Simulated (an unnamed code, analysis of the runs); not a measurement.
# Scatterers in a linear Cu chain, part 3 of 6

Which defect blocks the current most, and in which spin?

unnamed code; DFT LDA, plane waves, PAW; relaxation of a chain's period (the session's first sound run).

So far. Step 3 (Bands of the perfect wire): At the computed energy nearest the Fermi level there are 1 channel a spin, and the thermal average gives 1.13 G₀. Step 4 (Relaxation of the scattering region, 13 atoms, spin …): The largest force component on a free atom ends at 0.015 eV/Å, under the limit of 0.03. Te ends nearest to Cu at 2.31 Å and Cu at 2.31 Å.

### Step 5. Transmission, 13 atoms, spin none

This step: DFT LDA, plane waves, PAW; transmission of a junction in a chain (unnamed code).

The cell is now read as a scatterer between two semi-infinite leads, named by two sites one period apart. The scattering states in its self-consistent potential are matched to the leads' states at each energy. One point across is taken, as for a wire in vacuum.

File input.yaml:

```yaml
crystal:
  lattice:
    - [7.5, 0.0, 0.0]
    - [0.0, 7.5, 0.0]
    - [0.0, 0.0, 28.9005090836]
  atoms:
    - { symbol: Cu, position: [0.5, 0.5, 2.0e-10] }
    - { symbol: Cu, position: [0.5, 0.5, 0.0766356187] }
    - { symbol: Cu, position: [0.5, 0.5, 0.1532712372] }
    - { symbol: Cu, position: [0.5, 0.5, 0.2299068557] }
    - { symbol: Cu, position: [0.5, 0.5, 0.3061245245] }
    - { symbol: Cu, position: [0.5, 0.5, 0.3820640071] }
    - { symbol: Te, position: [0.5, 0.5, 0.46203663] }
    - { symbol: Cu, position: [0.5, 0.5, 0.5420118509] }
    - { symbol: Cu, position: [0.5, 0.5, 0.6179503798] }
    - { symbol: Cu, position: [0.5, 0.5, 0.6941837277] }
    - { symbol: Cu, position: [0.5, 0.5, 0.7700931442] }
    - { symbol: Cu, position: [0.5, 0.5, 0.8467287627] }
    - { symbol: Cu, position: [0.5, 0.5, 0.9233643812] }
kpoints:
  mp_grid: { grid: [1, 1, 5] }
scf:
  occupations: { method: fermi_dirac, width: 0.05 }
hamiltonian:
  xc: lda
output:
  transmission:
    e_range: [-2, 2]
    de: 0.035
    kmesh: [1, 1]
    reduced_basis: true
    leads: [[12, 0]]
  dos: { projected: true, e_range: [-4, 3] }
  write_potential: true
  write_density: true
  volumetric_format: npy
  elf: true
```

Launch:

```sh
dft run input.yaml --threads 4 --pin off --max-ram 8192MiB --backend cpu --events-out ev --progress --plain --runs-dir out
```

Numbers of over 12 decimals in the logs are rounded to 6 here.

The log of the run:

```text
[...]
Crystal: 13 atoms, lattice volume = 1625.654 Å³
Basis set: ecut = 420 eV, 31777 PW (Γ)
Bands: 147, of which v1, the nominal top of the filled ones, is band 122 counted from 1 (121 counted from 0)
Symmetry: 8 space group operations
[...]
k-points: 3 of 5 (time reversal used)
[...]
SCF iter   1: F=—  HF=-85464.424561 eV  |F-HF|=—  |Δ(HF+E_count)|=         —  Δρ=1.09e-2  dr2=5.72e0  ethr=1.77e-3  ⟨swp⟩=7.3  Hψ=1895  notcnv=0  defer=22
[...]
SCF iter  23: F=-85464.321226 eV  HF=-85464.321226 eV  |F-HF|=4.98e-8  |Δ(HF+E_count)|=   9.50e-9  Δρ=1.84e-6  dr2=6.43e-8  ethr=4.10e-11  ⟨swp⟩=12.3  Hψ=1771  notcnv=0
SCF 1 converged in 23 iterations: F = -85464.321226 eV  dr2 = 6.43e-8
[...]
transmission: 36 of 216 steps passed
transmission: 72 of 216 steps passed
[...]
transmission: 216 of 216 steps passed
WARN: The output density's exchange-correlation potential varies sharply where the density is thin. Do not read a vacuum level from v_tot or v_xc, or from such a field of the output density. On a cell that repeats whose density bears no net charge and no dipole along the vacuum's axis use v_es (v_loc + v_h of the components); under efield.dipole_correction with no amplitude use v_es + v_field, which holds any externa [...]
SCF converged after 23 iterations
Free energy (F): -85464.321226 eV
[...]
Internal energy: -85464.103172 eV  (E = F + TS)
E sigma→0 (E₀):  -85464.212199 eV
Entropy (-TS):   -0.218054 eV (-16.773 meV/atom)
Fermi energy:    -3.455936 eV
[...]
--- Band table (eV) ---
  k-point 0: bands = [... 118 lower, -3.5818, -3.5818, -3.5252, -3.4821, -3.4821, -3.3193, -2.2395, -1.7450, ... 21 higher]
  k-point 1: bands = [... 118 lower, -3.6163, -3.5958, -3.5958, -3.4766, -3.4766, -3.2030, -2.3758, -1.5999, ... 21 higher]
  k-point 2: bands = [... 118 lower, -3.6215, -3.6207, -3.6207, -3.4694, -3.4694, -3.0345, -2.5765, -1.3852, ... 21 higher]
--- Transmission ---
  basis      : 497 plane waves across, 36 finite elements along
  points     : 1, standing for a mesh of 1 x 1
[...]
crystal 0  : Cu1, at the sites [12, 0], period 2.2148 Å, over 15.50 Å; its Hamiltonian steps by up to 17.0 meV
[...]
filled         : 32.6 meV over the level at which it is neutral
    channels       : 1.000000e0 a spin
[...]
junction   : crystal 0 to crystal 0, 0.41 to 27.10 Å
    transmission   : 6.402569e-1 a spin
    error estimate : 2.700913e-5 a spin from the reduction of the transverse basis, at the most 9.776877e-4 at -0.215000 eV
    conductance    : 9.0704e13 S/m² at 300 K (9.0782e13 on every other energy)
    error estimate : 0.1 % from the energy spacing and 0.0 % from band edges of the leads and from resonances (wavevectors taken as independent; lower de), 0.0 % from the reduction of the transverse basis, 6.0 % from the steps of its leads' Hamiltonians or their offsets (lay more layers), 7.8 % from the distance to neutral
    resistance     : 4.9681e-3 Ω µm² beyond half of each lead's own
```

The job ended after 40 s (4 threads of Intel Xeon 6975P-C (Granite Rapids), shared host; peak memory 3.1 GiB; 2.5 min of CPU time).

This step gave:

- energy at zero smearing: -85464.2122 eV
- transmission at the energy nearest the Fermi level, one spin: 0.6403
- step of the lead's Hamiltonian: 17 meV
- conductance of the junction: 0.6585 G₀

Table of transmission, one spin by energy, zero at the Fermi level:

```
energy (eV)  transmission, one spin
     -2.000                    1.47
     -1.930                    1.88
     -1.895                    1.81
     -1.790                    1.53
     -1.685                    1.33
     -1.615                    1.26
     -1.510                    1.28
     -1.405                   0.389
     -1.300                   0.338
     -1.230                    1.31
     -1.195                    1.22
     -1.090                    1.13
     -0.985                    1.14
     -0.915                    1.09
     -0.810                   0.957
     -0.705                   0.871
     -0.600                   0.896
     -0.495                   0.987
     -0.390                    1.07
     -0.285                    1.10
     -0.250                    1.11
     -0.215                    1.10
     -0.110                    1.02
     -0.005                   0.640
      0.100                   0.606
      0.205                   0.571
      0.310                   0.539
      0.415                   0.511
      0.485                   0.494
      0.590                   0.474
      0.695                   0.458
      0.800                   0.446
      0.905                   0.436
      1.010                   0.430
      1.115                   0.425
      1.185                   0.422
      1.290                   0.419
      1.395                   0.416
      1.500                   0.413
      1.605                   0.409
      1.710                   0.404
      1.815                   0.398
      1.885                   0.394
```

Open channels of the lead, one spin against energy, zero at the Fermi level:

```
energy (eV)  open channels of the lead, one spin
     -2.000                                    3
     -1.895                                    3
     -1.790                                    3
     -1.685                                    3
     -1.615                                    3
     -1.510                                    3
     -1.405                                    3
     -1.300                                    3
     -1.195                                    4
     -1.090                                    4
     -0.985                                    5
     -0.915                                    6
     -0.810                                    6
     -0.705                                    6
     -0.600                                    6
     -0.495                                    4
     -0.390                                    4
     -0.285                                    4
     -0.215                                    4
     -0.110                                    3
     -0.005                                    1
      0.100                                    1
      0.205                                    1
      0.310                                    1
      0.415                                    1
      0.485                                    1
      0.590                                    1
      0.695                                    1
      0.800                                    1
      0.905                                    1
      1.010                                    1
      1.115                                    1
      1.185                                    1
      1.290                                    1
      1.395                                    1
      1.500                                    1
      1.605                                    1
      1.710                                    1
      1.815                                    1
      1.885                                    1
```

Projected DOS an atom over height of the atomic layer and energy from the Fermi level. Layers: Cu Cu Cu Cu Cu Cu Te Cu Cu Cu Cu Cu Cu (hydrogen named only where alone); broadened by a Gaussian of 0.15 eV, since few k-points sample the long cell.

Values in states/eV, 22 rows by 13 columns, each cell a mean:
```
 0.1  0.0  0.1  0.1  0.0  0.1  0.1  0.1  0.0  0.1  0.1  0.0  0.1
 0.4  0.0  0.4  0.4  0.1  0.3  0.2  0.3  0.1  0.4  0.4  0.0  0.4
 0.3  0.0  0.4  0.3  0.0  0.3  0.1  0.3  0.0  0.3  0.4  0.0  0.3
 0.1  0.1  0.1  0.2  0.1  0.1  0.1  0.1  0.1  0.2  0.1  0.1  0.1
 0.3  0.5  0.1  0.6  0.2  0.3  0.5  0.3  0.2  0.5  0.1  0.5  0.3
 1.0  1.1  0.8  0.9  0.7  0.9  3.5  0.9  0.7  0.9  0.8  1.1  1.0
 3.4  3.5  3.5  2.0  1.6  1.2  5.1  1.2  1.6  2.1  3.5  3.4  3.3
 5.2  4.7  7.1  3.8  2.9  0.7  1.8  0.7  2.9  3.8  6.9  4.7  5.2
 8.7  7.2  9.3  6.4  8.1  0.9  1.0  0.9  8.0  6.2  9.1  7.2  8.8
 8.1  9.6  6.5  8.8 11.2  1.3  0.9  1.3 11.2  8.6  6.6  9.6  8.2
 5.2  5.1  5.0  7.6  6.5  2.6  0.8  2.7  6.5  7.6  5.0  5.2  5.1
 2.6  2.6  2.8  2.6  3.3 10.1  0.8 10.1  3.4  2.6  2.9  2.6  2.5
 2.3  2.8  1.7  3.1  2.1  8.5  0.8  8.5  2.0  2.8  1.6  2.8  2.3
 3.1  2.9  2.9  3.7  1.4  2.5  0.6  2.5  1.3  3.7  3.0  2.8  3.0
 1.6  1.6  1.6  1.7  1.7  3.5  0.4  3.6  1.7  2.0  1.8  1.6  1.6
 0.4  0.4  0.5  0.7  1.8  5.2  1.3  5.1  1.8  0.7  0.5  0.4  0.4
 0.3  0.5  0.3  0.4  0.9  2.7  1.1  2.7  1.0  0.4  0.3  0.5  0.3
 0.3  0.5  0.3  0.3  0.5  0.4  0.2  0.4  0.5  0.3  0.3  0.5  0.3
 0.6  0.3  0.3  0.6  0.5  0.2  0.2  0.2  0.5  0.6  0.3  0.3  0.6
 0.6  0.6  0.7  0.9  0.6  0.2  0.2  0.2  0.6  0.8  0.7  0.6  0.6
 0.8  0.8  0.8  0.8  0.5  0.1  0.1  0.1  0.5  0.9  0.9  0.8  0.8
 0.3  0.3  0.3  0.2  0.1  0.0  0.0  0.0  0.2  0.3  0.3  0.3  0.3
```
Columns: height of the atomic layer (Å) from 5.8e-9 to 26.7; rows upwards: energy from the Fermi level (eV) from -3.98 to 1.47.

Valence density in the ca plane at fractional y = 0.500, with atoms of Cu and Te within 0.2 Å of it. It is the smooth field of the valence electrons, not physical close to the nuclei.

Values in e/Å³, 11 rows by 16 columns, each cell a mean:
```
 0  0  0  0  0  0  0  0  0  0  0  0  0  0  0  0
 0  0  0  0  0  0  0  0  0  0  0  0  0  0  0  0
 0  0  0  0  0  0  0  0  0  0  0  0  0  0  0  0
 0  0  0  0  0  0  0  0  0  0  0  0  0  0  0  0
 6  0  6  1  5  2  4  3  1  4  1  6  1  5  2  3
26  1 27  2 24  5 16 14  3 10  1 27  2 22  7 13
 2  0  2  0  2  1  1  1  1  2  0  2  0  2  1  1
 0  0  0  0  0  0  0  0  0  0  0  0  0  0  0  0
 0  0  0  0  0  0  0  0  0  0  0  0  0  0  0  0
 0  0  0  0  0  0  0  0  0  0  0  0  0  0  0  0
 0  0  0  0  0  0  0  0  0  0  0  0  0  0  0  0
```
Columns run along c (16.0 Å, from fractional 0.15 to 0.70 of the cell), rows up along a (7.5 Å). Atoms in or near the plane, at fractional coordinates: Cu at (0.15, 0.50), Cu at (0.23, 0.50), Cu at (0.31, 0.50), Cu at (0.38, 0.50), Te at (0.46, 0.50), Cu at (0.54, 0.50), Cu at (0.62, 0.50), Cu at (0.69, 0.50).

Electrostatic potential energy in the ca plane at fractional y = 0.500, with atoms of Cu and Te within 0.2 Å of it. With pseudopotentials it is smooth inside the atoms' cores, unlike the true potential.

Ten even steps from '0' (-55 eV) to '9' (2 eV), each cell a mean:
```
99999999999999999999999999999999999999999999
99999999999999999999999999999999999999999999
99999999999999999999999999999999999999999999
99999999999999999999999999999999999999999999
99999999999999999999999999999999999999999999
99999999999999999999999999999999999999999999
99999999999999999999999988899999999999999999
66899866899866799866788766678976689986689986
11488411478411378411377689857731148841147841
00267100167200167200056699976610017610016720
00277200277300267300167699967620027720027730
34688633688643688743588667668863368863368864
88999988999988999988899876789998899998899998
99999999999999999999999999999999999999999999
99999999999999999999999999999999999999999999
99999999999999999999999999999999999999999999
99999999999999999999999999999999999999999999
99999999999999999999999999999999999999999999
99999999999999999999999999999999999999999999
99999999999999999999999999999999999999999999
```
Columns run along c (16.0 Å, from fractional 0.15 to 0.70 of the cell; values clipped at the 3rd and 97th percentile), rows up along a (7.5 Å). Atoms in or near the plane, at fractional coordinates: Cu at (0.15, 0.50), Cu at (0.23, 0.50), Cu at (0.31, 0.50), Cu at (0.38, 0.50), Te at (0.46, 0.50), Cu at (0.54, 0.50), Cu at (0.62, 0.50), Cu at (0.69, 0.50).

ELF in the ca plane at fractional y = 0.500, with atoms of Cu and Te within 0.2 Å of it. It is the smooth field of the valence electrons, not physical close to the nuclei.

Ten even steps from '0' (0.00) to '9' (0.82), each cell a mean:
```
00000000000000000000000000000000000000000000
00000000000000000000000000000000000000000000
00000000000000000000000011100000000000000000
11110000000111110000001233321000000111110000
12211111111222211111112466642111111122221111
22222222222222222211224688874221122222222222
22233222222222233222236788886322222322222222
22222222222222223222236765676322222322222222
44222244222244222244226531256324422224422224
99322399422389422389425400045249932239932239
76322377322267322267325510145237722237732236
22222222222223222223226643466322222222222222
22233222222222233222236777776322223322222222
22232222222222232222225788875322222322222222
22222211111222222111123577753211112222222111
11111111101111111100011345432100011111111011
00000000000011000000000122210000000001100000
00000000000000000000000000000000000000000000
00000000000000000000000000000000000000000000
00000000000000000000000000000000000000000000
```
Columns run along c (16.0 Å, from fractional 0.15 to 0.70 of the cell), rows up along a (7.5 Å). Atoms in or near the plane, at fractional coordinates: Cu at (0.15, 0.50), Cu at (0.23, 0.50), Cu at (0.31, 0.50), Cu at (0.38, 0.50), Te at (0.46, 0.50), Cu at (0.54, 0.50), Cu at (0.62, 0.50), Cu at (0.69, 0.50).

By hand: the program gives 9.0704 × 10^13 S/m² over the cell's cross-section of 56.25 Å² = 5.625 × 10^-19 m², so one cell conducts 5.102 × 10^-5 S. Divided by G0 = 2e²/h = 7.748 × 10^-5 S this is 0.659 G0, a resistance of 19.6 kΩ.

The conductance is 0.658 G₀, with 1 channel a spin open in the lead. The lead's Hamiltonian steps by 17.0 meV, which the program lets pass, though it counts in the error estimate. The largest term of the program's error estimate is 8 %.

### Step 6. Landauer integrals

This step: Landauer integrals over the computed T(E), interpolated linearly between its energies (analysis of the runs above).

Conductance and thermopower are moments of T(E) over the thermal window; sliding the window along E stands for a gate that leaves T(E) rigid.

This step gave:

- conductance at 300 K, interpolated from T(E): 0.6635 G₀
- thermopower at 300 K: 14.63 μV/K
- Lorenz number over L0: 1.103

T(E) held rigid; rough near sharp steps of T(E). The conductance at 300 K by shift of the leads' level:

```
shift of the leads' level (eV)  conductance at 300 K (G₀)
                          -1.6                       1.27
                          -1.4                      0.508
                          -1.2                       1.10
                          -1.0                       1.14
                          -0.8                      0.952
                          -0.6                      0.903
                          -0.4                       1.06
                          -0.2                       1.09
                           0.0                      0.663
                           0.2                      0.573
                           0.4                      0.515
                           0.6                      0.473
                           0.8                      0.446
                           1.0                      0.431
                           1.2                      0.422
                           1.4                      0.416
                           1.6                      0.409
```

T(E) held rigid; rough near sharp steps of T(E). Table of thermopower at 300 K by shift of the leads' level:

```
shift of the leads' level (eV)  thermopower at 300 K (μV/K)
                          -1.6                         3.43
                          -1.4                         64.2
                          -1.2                        -21.5
                          -1.0                         1.58
                          -0.8                         8.05
                          -0.6                        -4.63
                          -0.4                        -4.14
                          -0.2                         3.77
                           0.0                         14.6
                           0.2                         4.12
                           0.4                         3.59
                           0.6                         2.64
                           0.8                         1.68
                           1.0                        0.952
                           1.2                        0.566
                           1.4                        0.518
                           1.6                        0.738
```

The two levels move by half the bias each and T(E) is held rigid. Current from the zero-bias T(E) against bias:

```
bias (V)  current from the zero-bias T(E) (μA)
   0.000                                     0
   0.100                                  5.23
   0.200                                  10.9
   0.300                                  17.1
   0.400                                  23.5
   0.500                                  29.9
   0.600                                  36.3
   0.700                                  42.6
   0.800                                  48.8
   0.900                                  54.8
   1.000                                  60.6
   1.100                                  66.2
   1.200                                  71.6
   1.300                                  76.8
   1.400                                  82.0
   1.500                                  87.3
   1.600                                  92.6
   1.700                                  98.1
   1.800                                   104
   1.900                                   110
   2.000                                   116
```

By hand, Mott's formula: S = −(π²k²T/3e) d ln T/dE, and π²k²T/3e = 7.33 μV/K × eV at 300 K. The computed T is 0.861 at -0.075 eV and 0.618 at +0.065 eV, so d ln T/dE ≈ -2.37 per eV and S ≈ 17.4 μV/K, against 14.6 from the integrals.

The thermopower is 14.6 μV/K. The Lorenz ratio is 1.10, where the Wiedemann-Franz law gives 1. Moving the level by up to 0.1 eV either way gives 4.6 to 26 μV/K.

[end of part 3 of 6]

[Logs are printed without paths, hosts, clocks, repeated set-up lines and the standing remarks that a program may print on its own settings, such as how far it seeks lower states.]

[Hosts, paths, dates, database ids (printed as entryN), source tags and the programs' standing remarks are cut or masked in the printed files.]
